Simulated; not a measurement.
# Pb(100) / 4 layers MgS / Pb(100) under bias, part 2 of 2

How much leaks through the barrier in Pb(100) / 4 layers MgS / Pb(100)?

unnamed code; plane-wave DFT, PBE+D3(BJ), PAW files; relaxation of a short slab with its lowest layers held; PAW set soft_1 (the session's first sound run).

So far. Step 2 (Relaxing the junction's middle): The largest force component on a free atom ends at 0.017 eV/Å, under the tolerance of 0.03, after 8 steps.

### 3. Current against voltage

Bulk layers are now laid under and over the relaxed middle, so that the leads repeat exactly. The density is solved on a 6×6 mesh with one point along the slab's normal, since vacuum closes the cell; the transmission takes a finer 16×16 mesh, because tunnelling weighs small parts of the zone. The current is taken at 300 K, and the energy step of 0.036 eV resolves that Fermi function; the density is filled with the wider smearing of 0.1 eV, which the coarser mesh needs. The outer part of each lead acts as a reservoir.

This step: plane-wave DFT, PBE, PAW files; density and current solved under bias between two reservoirs (Landauer), middle relaxed in a short slab, bulk layers laid on; PAW set soft_1.

System of this step: Pb(100) / 4 layers MgS / Pb(100). The cell holds 29 atoms: 21 Pb, 4 S and 4 Mg. Cell: a = 3.501 Å, b = 3.501 Å, c = 75.987 Å, α = 90.0°, β = 90.0°, γ = 90.0°. It derives from MgS and Pb. Regions: left lead, 11 atoms (11 Pb); barrier, 8 atoms (4 S and 4 Mg); right lead, 10 atoms (10 Pb). Vacuum lies along c.

Input file input.yaml:

```yaml
crystal:
  lattice:
    - [3.5007442523, 0.0, 0.0]
    - [0.0, 3.5007442523, 0.0]
    - [0.0, 0.0, 75.9872244964]
  atoms:
    - { symbol: Pb, position: [0.0, 0.0, 0.0921207485] }
    - { symbol: Pb, position: [0.5, 0.5, 0.1246972772] }
    - { symbol: Pb, position: [0.0, 0.0, 0.1572738059] }
    - { symbol: Pb, position: [0.5, 0.5, 0.1898503347] }
    - { symbol: Pb, position: [0.0, 0.0, 0.2224268634] }
    - { symbol: Pb, position: [0.5, 0.5, 0.2550033921] }
    - { symbol: Pb, position: [0.0, 0.0, 0.2875799208] }
    - { symbol: Pb, position: [0.5, 0.5, 0.3201564495] }
    - { symbol: Pb, position: [0.0, 0.0, 0.3527329782] }
    - { symbol: Pb, position: [0.5, 0.5, 0.386948508] }
    - { symbol: Pb, position: [0.0, 0.0, 0.4192973412] }
    - { symbol: S, position: [0.0, 0.0, 0.4640781326] }
    - { symbol: Mg, position: [0.5, 0.5, 0.4662300701] }
    - { symbol: S, position: [0.5, 0.5, 0.4999394693] }
    - { symbol: Mg, position: [0.0, 0.0, 0.4988728634] }
    - { symbol: S, position: [0.0, 0.0, 0.5339702787] }
    - { symbol: Mg, position: [0.5, 0.5, 0.5350809047] }
    - { symbol: S, position: [0.5, 0.5, 0.5698749542] }
    - { symbol: Mg, position: [0.0, 0.0, 0.5676733824] }
    - { symbol: Pb, position: [0.5, 0.5, 0.614999251] }
    - { symbol: Pb, position: [0.0, 0.0, 0.6472670218] }
    - { symbol: Pb, position: [0.5, 0.5, 0.6798435505] }
    - { symbol: Pb, position: [0.0, 0.0, 0.7124200792] }
    - { symbol: Pb, position: [0.5, 0.5, 0.7449966079] }
    - { symbol: Pb, position: [0.0, 0.0, 0.7775731366] }
    - { symbol: Pb, position: [0.5, 0.5, 0.8101496653] }
    - { symbol: Pb, position: [0.0, 0.0, 0.8427261941] }
    - { symbol: Pb, position: [0.5, 0.5, 0.8753027228] }
    - { symbol: Pb, position: [0.0, 0.0, 0.9078792515] }
kpoints:
  mp_grid: { grid: [6, 6, 1] }
hamiltonian:
  xc: pbe
  pseudopotentials: { kind: paw, paw: { folder: soft_1 } }
scf:
  occupations: { method: fermi_dirac, width: 0.1 }
  max_iter: 80
output:
  current_voltage:
    leads: [[3, 5], [24, 26]]
    bias: [0.25, 0.5, 1.0]
    kmesh: [16, 16]
    de: 0.036
    electrode_ends: [10, 19]
  write_potential: true
  write_density: true
  volumetric_format: npy
  elf: true
```

The run is started by

```
$ dft run input.yaml --threads 4 --pin off --max-ram 15360MiB --backend cpu --events-out ev --progress --plain --runs-dir out
```

Numbers of over 12 decimals in the logs are rounded to 6 here.

Log:

```text
[...]
Crystal: 29 atoms, lattice volume = 931.239 Å³
Basis set: ecut = 420 eV, 18129 PW (Γ)
Bands: 215, of which v1, the nominal top of the filled ones, is band 179 counted from 1 (178 counted from 0)
Symmetry: 8 space group operations
[...]
k-points: 10 of 36
[...]
SCF iter   1: F=—  HF=-261400.069662 eV  |F-HF|=—  |Δ(HF+E_count)|=         —  Δρ=1.90e-2  dr2=1.18e1  ethr=3.10e-3  ⟨swp⟩=10.3  Hψ=10805  notcnv=0  defer=9
[...]
SCF iter  12: F=-261397.968787 eV  HF=-261397.968787 eV  |F-HF|=4.66e-10  |Δ(HF+E_count)|=   1.52e-8  Δρ=9.48e-7  dr2=1.38e-8  ethr=2.79e-11  ⟨swp⟩=11.8  Hψ=8217  notcnv=0
SCF 1 converged in 12 iterations: F = -261397.968787 eV  dr2 = 1.38e-8
[...]
bias +0 V, iteration  1: dr2 2.21e-2 eV, mean Fermi level 8.3877 eV
bias +0 V, iteration  2: dr2 1.13e-3 eV, mean Fermi level 8.3894 eV
bias +0 V, iteration  3: dr2 1.87e-4 eV, mean Fermi level 8.3898 eV
bias +0 V, iteration  4: dr2 3.33e-5 eV, mean Fermi level 8.3898 eV
bias +0 V, iteration  5: dr2 1.95e-5 eV, mean Fermi level 8.3903 eV
bias +0 V, iteration  6: dr2 1.09e-6 eV, mean Fermi level 8.3902 eV
bias +0 V, iteration  7: dr2 2.37e-7 eV, mean Fermi level 8.3902 eV
bias +0 V, iteration  8: dr2 3.79e-8 eV, mean Fermi level 8.3902 eV
bias +0.25 V, iteration  1: dr2 6.95e1 eV, mean Fermi level 8.3780 eV
bias +0.25 V, iteration  2: dr2 1.70e1 eV, mean Fermi level 8.3821 eV
bias +0.25 V, iteration  3: dr2 2.72e-2 eV, mean Fermi level 8.3871 eV
bias +0.25 V, iteration  4: dr2 1.68e-3 eV, mean Fermi level 8.3861 eV
bias +0.25 V, iteration  5: dr2 1.51e-4 eV, mean Fermi level 8.3863 eV
bias +0.25 V, iteration  6: dr2 4.13e-5 eV, mean Fermi level 8.3860 eV
bias +0.25 V, iteration  7: dr2 1.53e-5 eV, mean Fermi level 8.3861 eV
bias +0.25 V, iteration  8: dr2 2.09e-6 eV, mean Fermi level 8.3860 eV
bias +0.25 V, iteration  9: dr2 3.81e-7 eV, mean Fermi level 8.3861 eV
bias +0.25 V, iteration 10: dr2 4.58e-8 eV, mean Fermi level 8.3860 eV
bias +0.5 V, iteration  1: dr2 1.50e-4 eV, mean Fermi level 8.3825 eV
bias +0.5 V, iteration  2: dr2 1.20e-4 eV, mean Fermi level 8.3807 eV
bias +0.5 V, iteration  3: dr2 1.93e-5 eV, mean Fermi level 8.3811 eV
bias +0.5 V, iteration  4: dr2 6.80e-6 eV, mean Fermi level 8.3809 eV
bias +0.5 V, iteration  5: dr2 6.89e-7 eV, mean Fermi level 8.3810 eV
bias +0.5 V, iteration  6: dr2 6.38e-8 eV, mean Fermi level 8.3810 eV
bias +1 V, iteration  1: dr2 1.22e-3 eV, mean Fermi level 8.3734 eV
bias +1 V, iteration  2: dr2 1.76e-3 eV, mean Fermi level 8.3688 eV
bias +1 V, iteration  3: dr2 1.60e-4 eV, mean Fermi level 8.3702 eV
bias +1 V, iteration  4: dr2 1.95e-5 eV, mean Fermi level 8.3700 eV
bias +1 V, iteration  5: dr2 3.07e-6 eV, mean Fermi level 8.3703 eV
bias +1 V, iteration  6: dr2 6.34e-7 eV, mean Fermi level 8.3703 eV
bias +1 V, iteration  7: dr2 6.19e-7 eV, mean Fermi level 8.3702 eV
bias +1 V, iteration  8: dr2 7.23e-8 eV, mean Fermi level 8.3702 eV
transmission: 254 of 2520 steps passed
transmission: 504 of 2520 steps passed
[...]
transmission: 2520 of 2520 steps passed
[...]
SCF converged after 12 iterations
Free energy (F): -261397.968787 eV
[...]
Internal energy: -261397.440336 eV  (E = F + TS)
E sigma→0 (E₀):  -261397.704561 eV
Entropy (-TS):   -0.528451 eV (-18.222 meV/atom)
Fermi energy:    8.386504 eV
[...]
--- Band table (eV; the first three rows and the last of 10) ---
  k-point 0: bands = [... 175 lower, 10.5180, 10.6155, 10.6155, 10.6166, 10.6166, 10.6916, 10.8543, 10.9241, ... 32 higher]
  k-point 1: bands = [... 175 lower, 9.2477, 9.3701, 9.6759, 9.7499, 10.0475, 10.1757, 10.4060, 10.4977, ... 32 higher]
  k-point 2: bands = [... 175 lower, 7.6241, 7.6760, 8.0398, 8.1439, 8.4644, 8.5738, 9.0846, 9.0932, ... 32 higher]
  k-point 9: bands = [... 175 lower, 6.4238, 6.6957, 6.6957, 7.0102, 7.0102, 7.3643, 7.3643, 7.6747, ... 32 higher]
--- Current–voltage curve ---
  leads      : [3, 5] from 7.00 to 26.80 and [24, 26] from 49.18 to 68.99 Å, reservoirs outside 19.60 and 56.39
  electrodes : end at 31.86 and 46.73 Å
  density    : 275 bands, filled at a thermal energy of 1.000e-1 eV; current at 300 K
  bias (V)   current (A)   every other point   every other energy   edges, levels   drop (V)   electrons moved   misfit (meV)   iterations
        +0      0.0000e0            0.0000e0             0.0000e0        0.0000e0     +0.000            0.00e0           41.0   8
     +0.25     1.0695e-8           1.0360e-8            1.0698e-8      5.2215e-12     +0.248           2.51e-3           43.4   10
      +0.5     2.1496e-8           2.0993e-8            2.1491e-8      1.8382e-12     +0.497           5.04e-3           45.8   6
        +1     6.4100e-8           4.4440e-8            6.4879e-8      1.4345e-11     +0.994           1.01e-2           50.1   8
  At 0 V the conductance is 4.2380e-8 S, 3.4581e11 S/m².
```

It took 30 min on 4 threads of Arm Neoverse V1, shared host; peak memory 6.1 GiB.

The column dr2 measures how far the density is from self-consistency, as an energy; F and HF (Harris–Foulkes) agree once it is small.

This step gave:

```
free energy                               : -261397.9688 eV
energy at zero smearing                   : -261397.7046 eV
Fermi energy                              : 8.387 eV
conductance at 0 V                        : 3.46e11 S/m²
conductance at 0 V per cell               : 5.47e-4 G₀
current at 0.25 V                         : 1.07e-8 A
voltage drop at 0.25 V                    : 0.2483 V
current at 0.5 V                          : 2.15e-8 A
voltage drop at 0.5 V                     : 0.4966 V
current at 1 V                            : 6.41e-8 A
voltage drop at 1 V                       : 0.9938 V
cell area                                 : 12.26 Å²
I/V at the lowest positive bias, per cell : 5.52e-4 G₀
```

Cell area 12.255 Å². Current through one cell, I against bias:

| bias (V) | current through one cell, I (nA) |
| --- | --- |
| 0.000 | 0 |
| 0.250 | 10.7 |
| 0.500 | 21.5 |
| 1.000 | 64.1 |

Curves for up to five of the biases; the window between the two Fermi levels is ±V/2. Table of transmission per spin, zone mean by energy, zero at the mean Fermi level; read off at these points:

| energy (eV) | 0 V | 0.25 V | 0.5 V | 1 V |
| --- | --- | --- | --- | --- |
| -0.792 | - | - | - | 7.5e-4 |
| -0.720 | - | - | - | 7.1e-4 |
| -0.648 | - | - | - | 6.4e-4 |
| -0.540 | - | - | 6.5e-4 | 6.4e-4 |
| -0.468 | - | - | 6.3e-4 | 6.2e-4 |
| -0.396 | - | 6.1e-4 | 5.9e-4 | 5.9e-4 |
| -0.324 | - | 6.0e-4 | 6.1e-4 | 5.8e-4 |
| -0.252 | 6.2e-4 | 6.1e-4 | 5.8e-4 | 5.5e-4 |
| -0.144 | 6.1e-4 | 5.8e-4 | 5.5e-4 | 5.6e-4 |
| -0.072 | 5.5e-4 | 5.6e-4 | 5.4e-4 | 5.4e-4 |
| 0.000 | 5.4e-4 | 5.4e-4 | 5.2e-4 | 5.2e-4 |
| 0.072 | 5.5e-4 | 5.5e-4 | 5.6e-4 | 5.2e-4 |
| 0.144 | 5.6e-4 | 5.8e-4 | 5.6e-4 | 5.4e-4 |
| 0.216 | 5.8e-4 | 5.8e-4 | 5.6e-4 | 5.9e-4 |
| 0.252 | 5.5e-4 | 5.9e-4 | 5.6e-4 | 6.3e-4 |
| 0.324 | - | 6.1e-4 | 5.8e-4 | 7.3e-4 |
| 0.396 | - | 6.7e-4 | 7.0e-4 | 0.00105 |
| 0.468 | - | - | 0.00105 | 0.00250 |
| 0.540 | - | - | 0.00261 | 0.00654 |
| 0.648 | - | - | - | 0.00748 |
| 0.720 | - | - | - | 0.00345 |
| 0.792 | - | - | - | 0.00564 |

The open channels of the leads at 0 V, zone mean by energy, zero at the Fermi level:

| energy (eV) | channels left | channels right |
| --- | --- | --- |
| -0.288 | 1.50 | 1.50 |
| -0.252 | 1.48 | 1.53 |
| -0.216 | 1.53 | 1.53 |
| -0.180 | 1.53 | 1.53 |
| -0.144 | 1.53 | 1.53 |
| -0.108 | 1.53 | 1.53 |
| -0.072 | 1.53 | 1.53 |
| -0.036 | 1.53 | 1.53 |
| 0.000 | 1.56 | 1.56 |
| 0.036 | 1.56 | 1.53 |
| 0.072 | 1.53 | 1.53 |
| 0.108 | 1.53 | 1.53 |
| 0.144 | 1.59 | 1.62 |
| 0.180 | 1.65 | 1.65 |
| 0.216 | 1.64 | 1.64 |
| 0.252 | 1.61 | 1.57 |
| 0.288 | 1.61 | 1.61 |

The Hartree potential energy less that at 0 V, planar mean by z:

| z (Å) | 0.25 V (eV) | 0.5 V (eV) | 1 V (eV) |
| --- | --- | --- | --- |
| 0 | -0.00836 | -0.0099 | -0.00931 |
| 2 | 0.0401 | 0.0850 | 0.177 |
| 4 | 0.0879 | 0.178 | 0.361 |
| 6 | 0.120 | 0.240 | 0.478 |
| 8 | 0.121 | 0.242 | 0.481 |
| 10 | 0.120 | 0.240 | 0.478 |
| 12 | 0.121 | 0.241 | 0.481 |
| 14 | 0.121 | 0.241 | 0.481 |
| 16 | 0.121 | 0.241 | 0.480 |
| 18 | 0.120 | 0.240 | 0.479 |
| 20 | 0.121 | 0.241 | 0.480 |
| 22 | 0.121 | 0.241 | 0.481 |
| 24 | 0.121 | 0.241 | 0.481 |
| 26 | 0.121 | 0.241 | 0.481 |
| 28 | 0.120 | 0.239 | 0.477 |
| 30 | 0.121 | 0.241 | 0.481 |
| 32 | 0.123 | 0.246 | 0.490 |
| 34 | 0.0868 | 0.174 | 0.347 |
| 36 | 0.0595 | 0.119 | 0.236 |
| 38 | 0.0224 | 0.0443 | 0.0877 |
| 40 | -0.0203 | -0.0409 | -0.0830 |
| 42 | -0.0532 | -0.107 | -0.215 |
| 44 | -0.0785 | -0.158 | -0.316 |
| 46 | -0.132 | -0.264 | -0.529 |
| 48 | -0.131 | -0.262 | -0.527 |
| 50 | -0.128 | -0.258 | -0.517 |
| 52 | -0.129 | -0.260 | -0.521 |
| 54 | -0.129 | -0.260 | -0.521 |
| 56 | -0.128 | -0.256 | -0.514 |
| 58 | -0.125 | -0.251 | -0.505 |
| 60 | -0.127 | -0.254 | -0.509 |
| 62 | -0.129 | -0.260 | -0.522 |
| 64 | -0.130 | -0.260 | -0.521 |
| 66 | -0.128 | -0.259 | -0.521 |
| 68 | -0.128 | -0.259 | -0.524 |
| 70 | -0.129 | -0.258 | -0.514 |
| 72 | -0.103 | -0.199 | -0.384 |
| 74 | -0.0566 | -0.105 | -0.197 |

Electrostatic potential energy in the ca plane at fractional y = 0.000, with atoms of Pb and S and Mg within 0.2 Å of it. With pseudopotentials it is smooth inside the atoms' cores, unlike the true potential.

Values in eV, 5 rows by 16 columns, each cell a mean:
```
-15  10  11   3 -30 -17  10 -10 -22   6 -23 -10   0 -27   1 -15
  5  10  10   9  -1   5  11   8   6   9   5   7   9   5   9   6
 10  10   9  10   9  10  11  10   9  10   9  10  10   9  10   9
  0  10  10   8 -11  -1  11   5   0   9   0   4   8  -2   8   2
-19  10  11   1 -31 -21   9 -15 -26   4 -29 -15  -3 -31  -2 -21
```
Columns run along c (16.0 Å, from fractional 0.36 to 0.57 of the cell; values clipped at the 3rd and 97th percentile), rows up along a (3.5 Å). Atoms in or near the plane, at fractional coordinates: Pb at (0.42, 0.00), S at (0.46, 0.00), Mg at (0.50, 0.00), S at (0.53, 0.00), Mg at (0.57, 0.00).

ELF in the ca plane at fractional y = 0.000, with atoms of Pb and S and Mg within 0.2 Å of it. It is the smooth field of the valence electrons, not physical close to the nuclei.

Values, 5 rows by 16 columns, each cell a mean:
```
0.36 0.19 0.15 0.30 0.24 0.37 0.25 0.75 0.61 0.50 0.20 0.15 0.73 0.54 0.70 0.16
0.31 0.17 0.19 0.25 0.36 0.36 0.13 0.55 0.63 0.21 0.07 0.07 0.35 0.67 0.35 0.07
0.22 0.17 0.20 0.23 0.27 0.25 0.06 0.17 0.22 0.06 0.11 0.08 0.09 0.24 0.10 0.09
0.35 0.17 0.18 0.26 0.38 0.39 0.16 0.69 0.75 0.31 0.08 0.07 0.49 0.78 0.48 0.07
0.34 0.20 0.15 0.31 0.16 0.33 0.27 0.69 0.47 0.54 0.22 0.18 0.76 0.34 0.73 0.19
```
Columns run along c (16.0 Å, from fractional 0.36 to 0.57 of the cell), rows up along a (3.5 Å). Atoms in or near the plane, at fractional coordinates: Pb at (0.42, 0.00), S at (0.46, 0.00), Mg at (0.50, 0.00), S at (0.53, 0.00), Mg at (0.57, 0.00).

Valence density in the ca plane at fractional y = 0.000, with atoms of Pb and S and Mg within 0.2 Å of it. It is the smooth field of the valence electrons, not physical close to the nuclei.

Ten steps, logarithmic in the rise over the least value, from '0' (0 e/Å³) to '9' (24 e/Å³), each cell a mean:
```
13567531000000135665310013323321168730123333
01355421000000023554200012333210013200012333
01122110000000011221100001121100000000001221
00000000000000000000000000000000000000000000
00000000000000000000000000000000000000000000
00111100000000001111000000111000000000001111
01233210000000012332100001232110001000012222
12466531000000124665310013333210046510123333
13577641000000135776310023313321179840123223
```
Columns run along c (16.0 Å, from fractional 0.34 to 0.55 of the cell), rows up along a (3.5 Å). Atoms in or near the plane, at fractional coordinates: Pb at (0.35, 0.00), Pb at (0.42, 0.00), S at (0.46, 0.00), Mg at (0.50, 0.00), S at (0.53, 0.00).

The biased cycles converged, and the potential of a lead differs from one period to the next by at most 50 meV, more than the few hundredths of an eV wanted.

By hand: at 1 V the transmission averages 7.1e-4 per spin between −V/2 and V/2, so I ≈ G0 T V = 7.748×10⁻⁵ S × 7.1e-4 × 1 V = 5.5e-8 A, against 6.4e-8 A from the program's sum. The plain mean is rough: it gives the window sharp edges and knows nothing of levels between the steps.

### 4. Slope of the curve

This step: plane-wave DFT, PBE, PAW files; density and current solved under bias between two reservoirs (Landauer), differences of the sweep; PAW set soft_1.

The dI/dV by differences by bias:

| bias (V) | dI/dV by differences (G0 a cell) |
| --- | --- |
| 0.125 | 5.5e-4 |
| 0.375 | 5.6e-4 |
| 0.750 | 0.00110 |

### 5. What came out

```yaml
conductance_at_0_v: 3.5e11 S/m²
current_density_at_0p25_v: 8.73e10 A/m²
current_density_at_0p5_v: 1.75e11 A/m²
current_density_at_1_v: 5.23e11 A/m²
voltage_drop_at_1_v: 0.994 V
```

**Reading.** The junction passes 5.2e11 A/m² at 1 V and has a conductance of 3.5e11 S/m² at 0 V. With 5.5e-4 G0 per surface cell the junction is in the tunnelling regime. 99.4 % of the bias falls between the cuts in the two leads at 1 V, the rest at the reservoirs. I/V changes by a factor of 1.5 from 0.25 to 1 V: the curve is superlinear. The leads' potential fails to repeat by up to 50 meV, more than the few hundredths of an eV wanted. On every other k-point the current differs by up to 31 % (at 1 V), so the mesh isn't converged. A semilocal functional makes the barrier's gap too small, which is expected to leave the current too high. Spin-orbit coupling is left out, which matters for Pb. The MgS is strained by -4.8 % in plane.

[Logs are printed without paths, hosts, clocks, repeated set-up lines and the standing remarks that a program may print on its own settings, such as how far it seeks lower states.]

[Hosts, paths, dates, database ids (printed as entryN), source tags and the programs' standing remarks are cut or masked in the printed files.]
